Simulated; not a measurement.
# Structural relaxation of random alloy of the polar orthorhombic (Pca2_1) HfO2 with Si on Hf sites line, x = 0.125 (96 atoms), part 2 of 4

Wanted: the relaxed structure of random alloy of the polar orthorhombic (Pca2_1) HfO2 with Si on Hf sites line, x = 0.125 (96 atoms) and its electronic structure.

Kohn-Sham DFT, PBE, PAW (set soft_2), plane waves.

The cell: 28 Hf, 64 O and 4 Si. The host structure and its lattice constant were typed by rule, without a check against the phase diagram. Spin–orbit coupling is left out.

So far. Step 2 (Single point at the start): The r.m.s. force component of 0.84 eV/Å sets the starting point.

## 3. Cell and atoms relaxed

Cell and atoms are freed together, to release stress as well as forces.

Input file input.yaml:

```yaml
crystal:
  lattice:
    - [10.44778, 0.0, 0.0]
    - [0.0, 10.01162, 0.0]
    - [0.0, 0.0, 10.0711]
  atoms:
    [... the 96 atom lines of step 2 ...]
kpoints:
  mp_grid: { grid: [2, 2, 2] }
hamiltonian:
  xc: pbe
scf:
  occupations: { method: fermi_dirac, width: 0.025 }
output:
  forces: true
relax:
  f_tol: 0.04
  max_steps: 150
  cell: {}
```

Run with:

```bash
dft run input.yaml --threads 5 --pin off --max-ram 76800MiB --backend cuda --events-out ev --progress --plain --runs-dir out
```

Numbers of over 12 decimals in the logs are rounded to 6 here.

Log:

```text
[...]
GPU FFT provider: cuFFT
GPU libraries: cuBLAS 13.8.2, cuFFT 12.4.0, cuSOLVER 12.3.4
Crystal: 96 atoms, lattice volume = 1053.429 Å³
Basis set: ecut = 420 eV, 20627 PW (Γ), exchange–correlation on 144×144×144 points (8 copies of the dense FFT grid, shifted against one another)
Bands: 677, of which v1, the nominal top of the filled ones, is band 564 counted from 1 (563 counted from 0)
Symmetry: 1 space group operations
[...]
k-points: 8
[...]
GPU buffer pool allocated for 373248 grid points (all kernels)
[...]
SCF iter   1: F=—  HF=-479201.096316 eV  |F-HF|=—  |Δ(HF+E_count)|=         —  Δρ=5.27e-3  dr2=5.35e-1  ethr=1.77e-3  ⟨swp⟩=5.1  Hψ=16435  notcnv=0  defer=755
[...]
SCF iter  10: F=-479200.990035 eV  HF=-479200.990036 eV  |F-HF|=5.17e-8  |Δ(HF+E_count)|=   6.84e-8  Δρ=3.31e-6  dr2=9.94e-8  ethr=8.87e-12  ⟨swp⟩=4.1  Hψ=16967  notcnv=0
SCF 1 converged in 10 iterations: F = -479200.990035 eV  dr2 = 9.94e-8
[...]
relax step   1: F+E_penalty+E_count = -479200.99003547 eV  Δ(F+E_penalty+E_count) = +0.000e0 eV  max|allowed force component| = 2.648e0 eV/Å  Δτ_max = 0.0000 Å  P = +4.003 GPa  Ω = 1053.429 Å³  (10 SCF iters, dr2 threshold 1.00e-7 eV, accepted)
[... from here on, the SCF cycles and remarks between the steps are left out ...]
relax step   2: F+E_penalty+E_count = -479206.01929595 eV  Δ(F+E_penalty+E_count) = -5.029e0 eV  max|allowed force component| = 1.746e0 eV/Å  Δτ_max = 0.1761 Å  P = -3.386 GPa  Ω = 1072.176 Å³  energy of the carried Pulay correction = -9.371e-2 eV  (8 SCF iters, dr2 threshold 9.60e-6 eV, accepted)
relax step   3: F+E_penalty+E_count = -479208.61801474 eV  Δ(F+E_penalty+E_count) = -2.599e0 eV  max|allowed force component| = 1.392e0 eV/Å  Δτ_max = 0.2000 Å  P = -2.026 GPa  Ω = 1065.944 Å³  energy of the carried Pulay correction = -6.274e-2 eV  (8 SCF iters, dr2 threshold 9.60e-6 eV, accepted)
relax step   4: F+E_penalty+E_count = -479210.73260104 eV  Δ(F+E_penalty+E_count) = -2.115e0 eV  max|allowed force component| = 1.212e0 eV/Å  Δτ_max = 0.1956 Å  P = +0.101 GPa  Ω = 1059.714 Å³  energy of the carried Pulay correction = -3.160e-2 eV  (8 SCF iters, dr2 threshold 9.60e-6 eV, accepted)
relax step   5: F+E_penalty+E_count = -479212.33799278 eV  Δ(F+E_penalty+E_count) = -1.605e0 eV  max|allowed force component| = 8.609e-1 eV/Å  Δτ_max = 0.2000 Å  P = +1.082 GPa  Ω = 1061.099 Å³  energy of the carried Pulay correction = -3.854e-2 eV  (7 SCF iters, dr2 threshold 9.60e-6 eV, accepted)
relax step   6: F+E_penalty+E_count = -479213.37778772 eV  Δ(F+E_penalty+E_count) = -1.040e0 eV  max|allowed force component| = 4.922e-1 eV/Å  Δτ_max = 0.2000 Å  P = +0.787 GPa  Ω = 1068.639 Å³  energy of the carried Pulay correction = -7.616e-2 eV  (8 SCF iters, dr2 threshold 9.60e-6 eV, accepted)
relax step   7: F+E_penalty+E_count = -479213.87238409 eV  Δ(F+E_penalty+E_count) = -4.946e-1 eV  max|allowed force component| = 1.637e-1 eV/Å  Δτ_max = 0.2000 Å  P = +0.262 GPa  Ω = 1077.986 Å³  energy of the carried Pulay correction = -1.224e-1 eV  (8 SCF iters, dr2 threshold 9.60e-6 eV, accepted)
relax step   8: F+E_penalty+E_count = -479213.96355545 eV  Δ(F+E_penalty+E_count) = -9.117e-2 eV  max|allowed force component| = 3.687e-1 eV/Å  Δτ_max = 0.2000 Å  P = +0.093 GPa  Ω = 1083.209 Å³  energy of the carried Pulay correction = -1.481e-1 eV  (8 SCF iters, dr2 threshold 1.67e-6 eV, accepted)
relax step   9: F+E_penalty+E_count = -479214.07931721 eV  Δ(F+E_penalty+E_count) = -1.158e-1 eV  max|allowed force component| = 5.126e-1 eV/Å  Δτ_max = 0.2000 Å  P = -0.174 GPa  Ω = 1087.506 Å³  energy of the carried Pulay correction = -1.691e-1 eV  (7 SCF iters, dr2 threshold 8.50e-6 eV, accepted)
relax step  10: F+E_penalty+E_count = -479214.21737813 eV  Δ(F+E_penalty+E_count) = -1.381e-1 eV  max|allowed force component| = 4.115e-1 eV/Å  Δτ_max = 0.1949 Å  P = +0.251 GPa  Ω = 1087.843 Å³  energy of the carried Pulay correction = -1.708e-1 eV  (7 SCF iters, dr2 threshold 9.60e-6 eV, accepted)
relax step  11: F+E_penalty+E_count = -479214.25810780 eV  Δ(F+E_penalty+E_count) = -4.073e-2 eV  max|allowed force component| = 4.463e-1 eV/Å  Δτ_max = 0.1949 Å  P = -0.318 GPa  Ω = 1091.795 Å³  energy of the carried Pulay correction = -1.900e-1 eV  (7 SCF iters, dr2 threshold 9.60e-6 eV, accepted)
relax step  12: F+E_penalty+E_count = -479214.52629083 eV  Δ(F+E_penalty+E_count) = -2.682e-1 eV  max|allowed force component| = 4.737e-1 eV/Å  Δτ_max = 0.2000 Å  P = +0.287 GPa  Ω = 1087.135 Å³  energy of the carried Pulay correction = -1.673e-1 eV  (7 SCF iters, dr2 threshold 9.60e-6 eV, accepted)
relax step  13: F+E_penalty+E_count = -479214.70054175 eV  Δ(F+E_penalty+E_count) = -1.743e-1 eV  max|allowed force component| = 5.007e-1 eV/Å  Δτ_max = 0.2000 Å  P = +0.205 GPa  Ω = 1087.167 Å³  energy of the carried Pulay correction = -1.675e-1 eV  (7 SCF iters, dr2 threshold 9.60e-6 eV, accepted)
relax step  14: F+E_penalty+E_count = -479214.93029422 eV  Δ(F+E_penalty+E_count) = -2.298e-1 eV  max|allowed force component| = 5.568e-1 eV/Å  Δτ_max = 0.2000 Å  P = +0.067 GPa  Ω = 1087.711 Å³  energy of the carried Pulay correction = -1.701e-1 eV  (7 SCF iters, dr2 threshold 9.60e-6 eV, accepted)
relax step  15: F+E_penalty+E_count = -479215.20517880 eV  Δ(F+E_penalty+E_count) = -2.749e-1 eV  max|allowed force component| = 4.716e-1 eV/Å  Δτ_max = 0.2000 Å  P = +0.057 GPa  Ω = 1088.245 Å³  energy of the carried Pulay correction = -1.727e-1 eV  (7 SCF iters, dr2 threshold 9.60e-6 eV, accepted)
relax step  16: F+E_penalty+E_count = -479215.31646800 eV  Δ(F+E_penalty+E_count) = -1.113e-1 eV  max|allowed force component| = 3.278e-1 eV/Å  Δτ_max = 0.1947 Å  P = -0.230 GPa  Ω = 1090.150 Å³  energy of the carried Pulay correction = -1.820e-1 eV  (7 SCF iters, dr2 threshold 9.60e-6 eV, accepted)
relax step  17: F+E_penalty+E_count = -479215.55286778 eV  Δ(F+E_penalty+E_count) = -2.364e-1 eV  max|allowed force component| = 3.012e-1 eV/Å  Δτ_max = 0.2000 Å  P = +0.114 GPa  Ω = 1086.870 Å³  energy of the carried Pulay correction = -1.660e-1 eV  (8 SCF iters, dr2 threshold 6.72e-6 eV, accepted)
relax step  18: F+E_penalty+E_count = -479215.87766111 eV  Δ(F+E_penalty+E_count) = -3.248e-1 eV  max|allowed force component| = 4.133e-1 eV/Å  Δτ_max = 0.2000 Å  P = -0.009 GPa  Ω = 1085.268 Å³  energy of the carried Pulay correction = -1.582e-1 eV  (8 SCF iters, dr2 threshold 5.67e-6 eV, accepted)
relax step  19: F+E_penalty+E_count = -479216.04939360 eV  Δ(F+E_penalty+E_count) = -1.717e-1 eV  max|allowed force component| = 6.168e-1 eV/Å  Δτ_max = 0.1932 Å  P = +0.166 GPa  Ω = 1082.731 Å³  energy of the carried Pulay correction = -1.457e-1 eV  (7 SCF iters, dr2 threshold 9.60e-6 eV, accepted)
relax step  20: F+E_penalty+E_count = -479216.42944850 eV  Δ(F+E_penalty+E_count) = -3.801e-1 eV  max|allowed force component| = 4.899e-1 eV/Å  Δτ_max = 0.2000 Å  P = -0.018 GPa  Ω = 1082.777 Å³  energy of the carried Pulay correction = -1.460e-1 eV  (7 SCF iters, dr2 threshold 9.60e-6 eV, accepted)
relax step  21: F+E_penalty+E_count = -479216.43481344 eV  Δ(F+E_penalty+E_count) = -5.365e-3 eV  max|allowed force component| = 5.149e-1 eV/Å  Δτ_max = 0.0070 Å  P = -0.040 GPa  Ω = 1082.906 Å³  energy of the carried Pulay correction = -1.466e-1 eV  (4 SCF iters, dr2 threshold 9.60e-6 eV, accepted)
relax step  22: F+E_penalty+E_count = -479216.50867639 eV  Δ(F+E_penalty+E_count) = -7.386e-2 eV  max|allowed force component| = 5.383e-2 eV/Å  Δτ_max = 0.1224 Å  P = +0.005 GPa  Ω = 1082.644 Å³  energy of the carried Pulay correction = -1.453e-1 eV  (7 SCF iters, dr2 threshold 9.60e-6 eV, accepted)
relax step  23: F+E_penalty+E_count = -479216.51332509 eV  Δ(F+E_penalty+E_count) = -4.649e-3 eV  max|allowed force component| = 1.395e-2 eV/Å  Δτ_max = 0.0148 Å  P = +0.000 GPa  Ω = 1082.559 Å³  energy of the carried Pulay correction = -1.449e-1 eV  (7 SCF iters, dr2 threshold 1.81e-7 eV, accepted)
relax step  24: F+E_penalty+E_count = -479216.70064523 eV  Δ(F+E_penalty+E_count) = -1.873e-1 eV  max|allowed force component| = 1.604e-2 eV/Å  Δτ_max = 0.0000 Å  P = +0.268 GPa  Ω = 1082.559 Å³  stress off target by 5.24e-1 GPa  SCF on the basis re-selected at this cell (its energy is not comparable with the rows above)  (7 SCF iters)
relax step  25: F+E_penalty+E_count = -479216.69639739 eV  Δ(F+E_penalty+E_count) = +4.248e-3 eV  max|allowed force component| = 3.213e-2 eV/Å  Δτ_max = 0.0205 Å  P = +0.004 GPa  Ω = 1084.335 Å³  energy of the carried Pulay correction = -8.485e-3 eV  (7 SCF iters, dr2 threshold 6.86e-7 eV, accepted)
relax step  26: F+E_penalty+E_count = -479216.69795821 eV  Δ(F+E_penalty+E_count) = -1.561e-3 eV  max|allowed force component| = 1.163e-2 eV/Å  Δτ_max = 0.0090 Å  P = +0.002 GPa  Ω = 1084.169 Å³  energy of the carried Pulay correction = -7.709e-3 eV  (8 SCF iters, dr2 threshold 1.09e-8 eV, accepted)
relax step  27: F+E_penalty+E_count = -479216.70592093 eV  Δ(F+E_penalty+E_count) = -7.963e-3 eV  max|allowed force component| = 1.159e-2 eV/Å  Δτ_max = 0.0000 Å  P = +0.008 GPa  Ω = 1084.169 Å³  stress off target by 4.51e-2 GPa  SCF on the basis re-selected at this cell (its energy is not comparable with the rows above)  (4 SCF iters)
[...]
SCF converged after 4 iterations
Free energy (F): -479216.705921 eV
[...]
Internal energy: -479216.705921 eV  (E = F + TS)
E sigma→0 (E₀):  -479216.705921 eV
Fermi energy:    15.587363 eV
[...]
--- Forces (eV/Å), atoms counted from 1 ---
  atom   1  Hf    -0.00124826     0.00503903     0.00172176
  atom   2  Hf    -0.00629994     0.00217718    -0.00123813
  atom   3  Hf    -0.00059351     0.00588671    -0.00521349
  atom   4  Hf    -0.00251967     0.00473834    -0.00174280
  atom   5  O      0.00340100     0.00302477    -0.00176702
  atom   6  O      0.00284099    -0.00103096     0.00198386
  atom   7  O     -0.00123216    -0.00121500    -0.00252692
  atom   8  O     -0.00034656    -0.00094608    -0.00107556
  atom   9  O      0.00023895    -0.00081368    -0.00022929
  atom  10  O     -0.00073640    -0.00061593     0.00094153
  atom  11  O     -0.00282715    -0.00370588    -0.00007691
  atom  12  O      0.00268333    -0.00397879     0.00243116
  atom  13  Hf     0.00231767    -0.00170260    -0.00777664
  atom  14  Hf    -0.00346528     0.00303733    -0.00121579
[...]
atom  95  O      0.00440875     0.00010330    -0.00155234
  atom  96  O     -0.00158743    -0.00001807     0.00006331
  max |Σ_I F_I| component: 2.63e-5 eV/Å
--- Stress (GPa, compression-positive) ---
        0.023476       0.007804       0.031549
        0.007804       0.003268      -0.000840
        0.031549      -0.000841      -0.003729
  P = ⅓ Tr σ = 0.0077 GPa (0.077 kbar)
--- Band table (eV; the first three rows and the last of 8) ---
[...]
--- Relaxed structure (25 steps of the walk, 25 accepted, 2 SCFs on fresh bases) ---
  F+E_penalty+E_count = -479216.70592093 eV   max|allowed force component| = 1.159e-2 eV/Å   (the final SCF, on the basis selected at the relaxed cell)
  cell:  # Å, volume = 1084.1687 Å³
    - [10.607130, 0.060599, 0.176941]
    - [0.058069, 10.060185, 0.030053]
    - [0.170562, 0.030231, 10.163249]
  atoms:
    - { symbol: Hf, position: [0.00396115, 0.135355, 0.129891] }
    - { symbol: Hf, position: [0.489644, 0.349751, 0.402745] }
    - { symbol: Hf, position: [0.267153, 0.397330, 0.151316] }
    - { symbol: Hf, position: [0.238432, 0.120401, 0.380902] }
[...]
- { symbol: O, position: [0.911074, 0.782537, 0.746926] }
```

It took 94 s on 1 × NVIDIA H100 80GB HBM3 with 5 threads of AMD EPYC 7R13 (Zen 3), shared host; peak memory 1.5 GiB; 4.2 min of CPU time.

That memory is the host's; the program planned up to 18 GiB on the GPU.

The program notes that the band table was not solved further than the SCF left it.

Step by step (22 of 27):

```
step  energy less that of the first step (eV)  largest force component (eV/Å)  pressure (GPa)  volume (Å³)
   1                                   0.0000                          2.6484            4.00      1053.43
   2                                  -5.0293                          1.7460           -3.39      1072.18
   3                                  -7.6280                          1.3918           -2.03      1065.94
   5                                 -11.3480                          0.8609            1.08      1061.10
   6                                 -12.3878                          0.4922            0.79      1068.64
   7                                 -12.8823                          0.1637            0.26      1077.99
   8                                 -12.9735                          0.3687            0.09      1083.21
  10                                 -13.2273                          0.4115            0.25      1087.84
  11                                 -13.2681                          0.4463           -0.32      1091.79
  12                                 -13.5363                          0.4737            0.29      1087.14
  13                                 -13.7105                          0.5007            0.20      1087.17
  15                                 -14.2151                          0.4716            0.06      1088.24
  16                                 -14.3264                          0.3278           -0.23      1090.15
  17                                 -14.5628                          0.3012            0.11      1086.87
  18                                 -14.8876                          0.4133           -0.01      1085.27
  20                                 -15.4394                          0.4899           -0.02      1082.78
  21                                 -15.4448                          0.5149           -0.04      1082.91
  22                                 -15.5186                          0.0538            0.00      1082.64
  23                                 -15.5233                          0.0140            0.00      1082.56
  25                                 -15.7064                          0.0321            0.00      1084.33
  26                                 -15.7079                          0.0116            0.00      1084.17
 27*                                 -15.7159                          0.0116            0.01      1084.17
```

Relaxation steps marked * repeat the geometry before them on a plane-wave basis chosen anew for their cell, so energy and pressure can jump there. Other such steps can lie between the rows shown.

| cell as run | before | after | change |
| --- | --- | --- | --- |
| a (Å) | 10.448 | 10.609 | +1.5 % |
| b (Å) | 10.012 | 10.060 | +0.5 % |
| c (Å) | 10.071 | 10.165 | +0.9 % |
| α (°) | 90.00 | 89.65 | -0.4 % |
| β (°) | 90.00 | 88.08 | -2.1 % |
| γ (°) | 90.00 | 89.34 | -0.7 % |
| volume (Å³/atom) | 10.97 | 11.29 | +2.9 % |

The atoms that moved most (Å, as changes of fractional coordinates times the final cell):

```
atom      dx      dy      dz  length
 O43  -0.317   0.540  -0.905   1.100
 O31  -0.232   0.609  -0.843   1.066
 O66   0.362   0.614  -0.642   0.959
 O56   0.011  -0.683  -0.638   0.935
 O30  -0.065   0.189  -0.852   0.875
 O42  -0.019   0.146  -0.839   0.852
 O70   0.400  -0.311   0.666   0.837
 O72   0.472   0.655   0.181   0.827
```

The relaxation changed the energy by -164 meV/atom, and atoms moved by 0.51 Å r.m.s., 1.1 Å at most.

## 4. Distances and neighbours after relaxation

Bonds before and after, by the cutoffs listed below:

```csv
pair,bonds before,bonds after,mean before (Å),mean after (Å),spread before (Å),spread after (Å)
O-Hf,196,204,2.139,2.203,0.083,0.163
O-Si,8,16,2.050,1.681,0.028,0.012
```

Density 9.39 g/cm³, 11.29 Å³ an atom.

g(r), total and by pair (bins of 0.2 Å):

| r (Å) | total | O-O | O-Hf | O-Si | Hf-Hf | Hf-Si | Si-Si |
| --- | --- | --- | --- | --- | --- | --- | --- |
| 1.60 | 0.50 | 0.00 | 0.00 | 9.00 | 0.00 | 0.00 | 0.00 |
| 1.80 | 0.03 | 0.00 | 0.00 | 0.56 | 0.00 | 0.00 | 0.00 |
| 2.00 | 1.56 | 0.00 | 4.01 | 0.00 | 0.00 | 0.00 | 0.00 |
| 2.20 | 1.66 | 0.00 | 4.26 | 0.00 | 0.00 | 0.00 | 0.00 |
| 2.40 | 0.72 | 0.24 | 1.58 | 0.00 | 0.00 | 0.00 | 0.00 |
| 2.60 | 1.67 | 3.44 | 0.29 | 0.47 | 0.00 | 0.00 | 0.00 |
| 2.80 | 1.39 | 2.71 | 0.21 | 1.96 | 0.00 | 0.00 | 0.00 |
| 3.00 | 0.62 | 1.01 | 0.32 | 0.96 | 0.00 | 0.00 | 0.00 |
| 3.20 | 0.38 | 0.75 | 0.12 | 0.00 | 0.00 | 0.00 | 0.00 |
| 3.40 | 0.77 | 0.94 | 0.06 | 0.00 | 2.43 | 5.21 | 0.00 |
| 3.60 | 1.12 | 0.72 | 0.38 | 0.25 | 5.88 | 5.73 | 0.00 |
| 3.80 | 1.10 | 0.58 | 1.30 | 1.40 | 2.85 | 0.79 | 0.00 |
| 4.00 | 1.14 | 0.78 | 1.54 | 1.66 | 0.69 | 1.44 | 3.50 |
| 4.20 | 1.38 | 1.20 | 1.71 | 2.88 | 0.12 | 0.45 | 0.00 |
| 4.40 | 1.26 | 1.10 | 1.75 | 1.55 | 0.06 | 0.00 | 0.00 |
| 4.60 | 0.91 | 0.82 | 1.33 | 0.55 | 0.00 | 0.00 | 0.00 |
| 4.80 | 0.58 | 0.51 | 0.79 | 0.37 | 0.24 | 0.16 | 0.00 |
| 5.00 | 0.85 | 1.03 | 0.61 | 0.34 | 1.23 | 0.93 | 2.10 |
| 5.20 | 1.14 | 1.42 | 0.83 | 1.05 | 1.12 | 1.28 | 2.06 |
| 5.40 | 1.02 | 1.27 | 0.93 | 1.32 | 0.19 | 0.41 | 0.00 |
| 5.60 | 0.92 | 0.92 | 1.04 | 1.35 | 0.32 | 0.12 | 0.00 |
| 5.80 | 0.87 | 0.97 | 0.90 | 0.65 | 0.52 | 0.23 | 0.00 |
| 6.00 | 0.88 | 1.05 | 0.59 | 0.52 | 1.31 | 1.59 | 2.92 |
| 6.20 | 1.11 | 1.10 | 0.76 | 0.87 | 2.29 | 2.90 | 5.65 |
| 6.40 | 1.40 | 1.13 | 1.46 | 1.27 | 2.48 | 1.72 | 1.30 |
| 6.60 | 1.03 | 0.92 | 1.13 | 0.97 | 1.29 | 0.53 | 1.21 |
| 6.80 | 0.82 | 0.83 | 0.87 | 0.99 | 0.47 | 0.67 | 0.00 |
| 7.00 | 0.83 | 0.79 | 0.82 | 1.10 | 0.79 | 1.25 | 0.00 |

Bonds by pair of elements; cutoffs follow the first minimum of g(r), held within bounds set by covalent radii, and pairs that aren't listed don't count as bonded:

```csv
pair A-B,cutoff (Å),bonds,mean length (Å),spread (Å),shortest (Å),B about A,A about B
O-Hf,2.82,204,2.20,0.163,2.00,3.19,7.29
O-Si,2.08,16,1.68,0.012,1.66,0.25,4
```

How many atoms have how many bonded neighbours:

```csv
element,mean,3,4,7,8
Hf,7.29,0,0,20,8
O,3.44,36,28,0,0
Si,4,0,4,0,0
```

Bond angles, per cent of each kind in bins of 5°:

```
angle (°)  O-Hf-O  Hf-O-Hf  Hf-O-Si  O-Si-O
    60–65     0.8      0.0      0.0     0.0
    65–70     5.6      0.0      0.0     0.0
    70–75    21.6      0.0      0.0     0.0
    75–80    14.1      0.0      0.0     0.0
    80–85     3.3      0.0      0.0     0.0
    85–90     2.3      1.2      0.0     0.0
    90–95     5.0      4.2      0.0     0.0
   95–100     2.9      9.6      0.0     0.0
  100–105     2.6     19.6      0.0    33.3
  105–110     4.7     18.8      0.0    33.3
  110–115     5.0     16.7      2.8     0.0
  115–120     4.2      7.1     25.0    25.0
  120–125     3.4     11.3     41.7     8.3
  125–130     5.3      5.8     27.8     0.0
  130–135     3.9      4.6      2.8     0.0
  135–140     0.9      1.2      0.0     0.0
  140–145     0.9      0.0      0.0     0.0
  145–150     0.6      0.0      0.0     0.0
  150–155     3.4      0.0      0.0     0.0
  155–160     3.6      0.0      0.0     0.0
  160–165     2.5      0.0      0.0     0.0
  165–170     2.2      0.0      0.0     0.0
  170–175     1.2      0.0      0.0     0.0
```

Bond angles (no mean is given where the spread exceeds 20°):

```csv
angle,count,mean (°),spread (°)
O-Hf-O,644,-,-
Hf-O-Hf,240,111,11
Hf-O-Si,36,123,4.2
O-Si-O,24,110,7
```

Bond length by coordination (bonds to H left out):

```
element  coordination  atoms  mean bond length (Å)
     Hf             7     20                  2.18
     Hf             8      8                  2.25
      O             3     36                  2.09
      O             4     28                  2.24
```

By these cutoffs 71 % of Hf atoms have 7, 56 % of O atoms have 3 and all Si atoms have 4 bonded neighbours.

(Part 2 of 4 ends here.)

[Logs are printed without paths, hosts, clocks, repeated set-up lines and the standing remarks that a program may print on its own settings, such as how far it seeks lower states.]

[Hosts, paths, dates, database ids (printed as entryN), source tags and the programs' standing remarks are cut or masked in the printed files.]
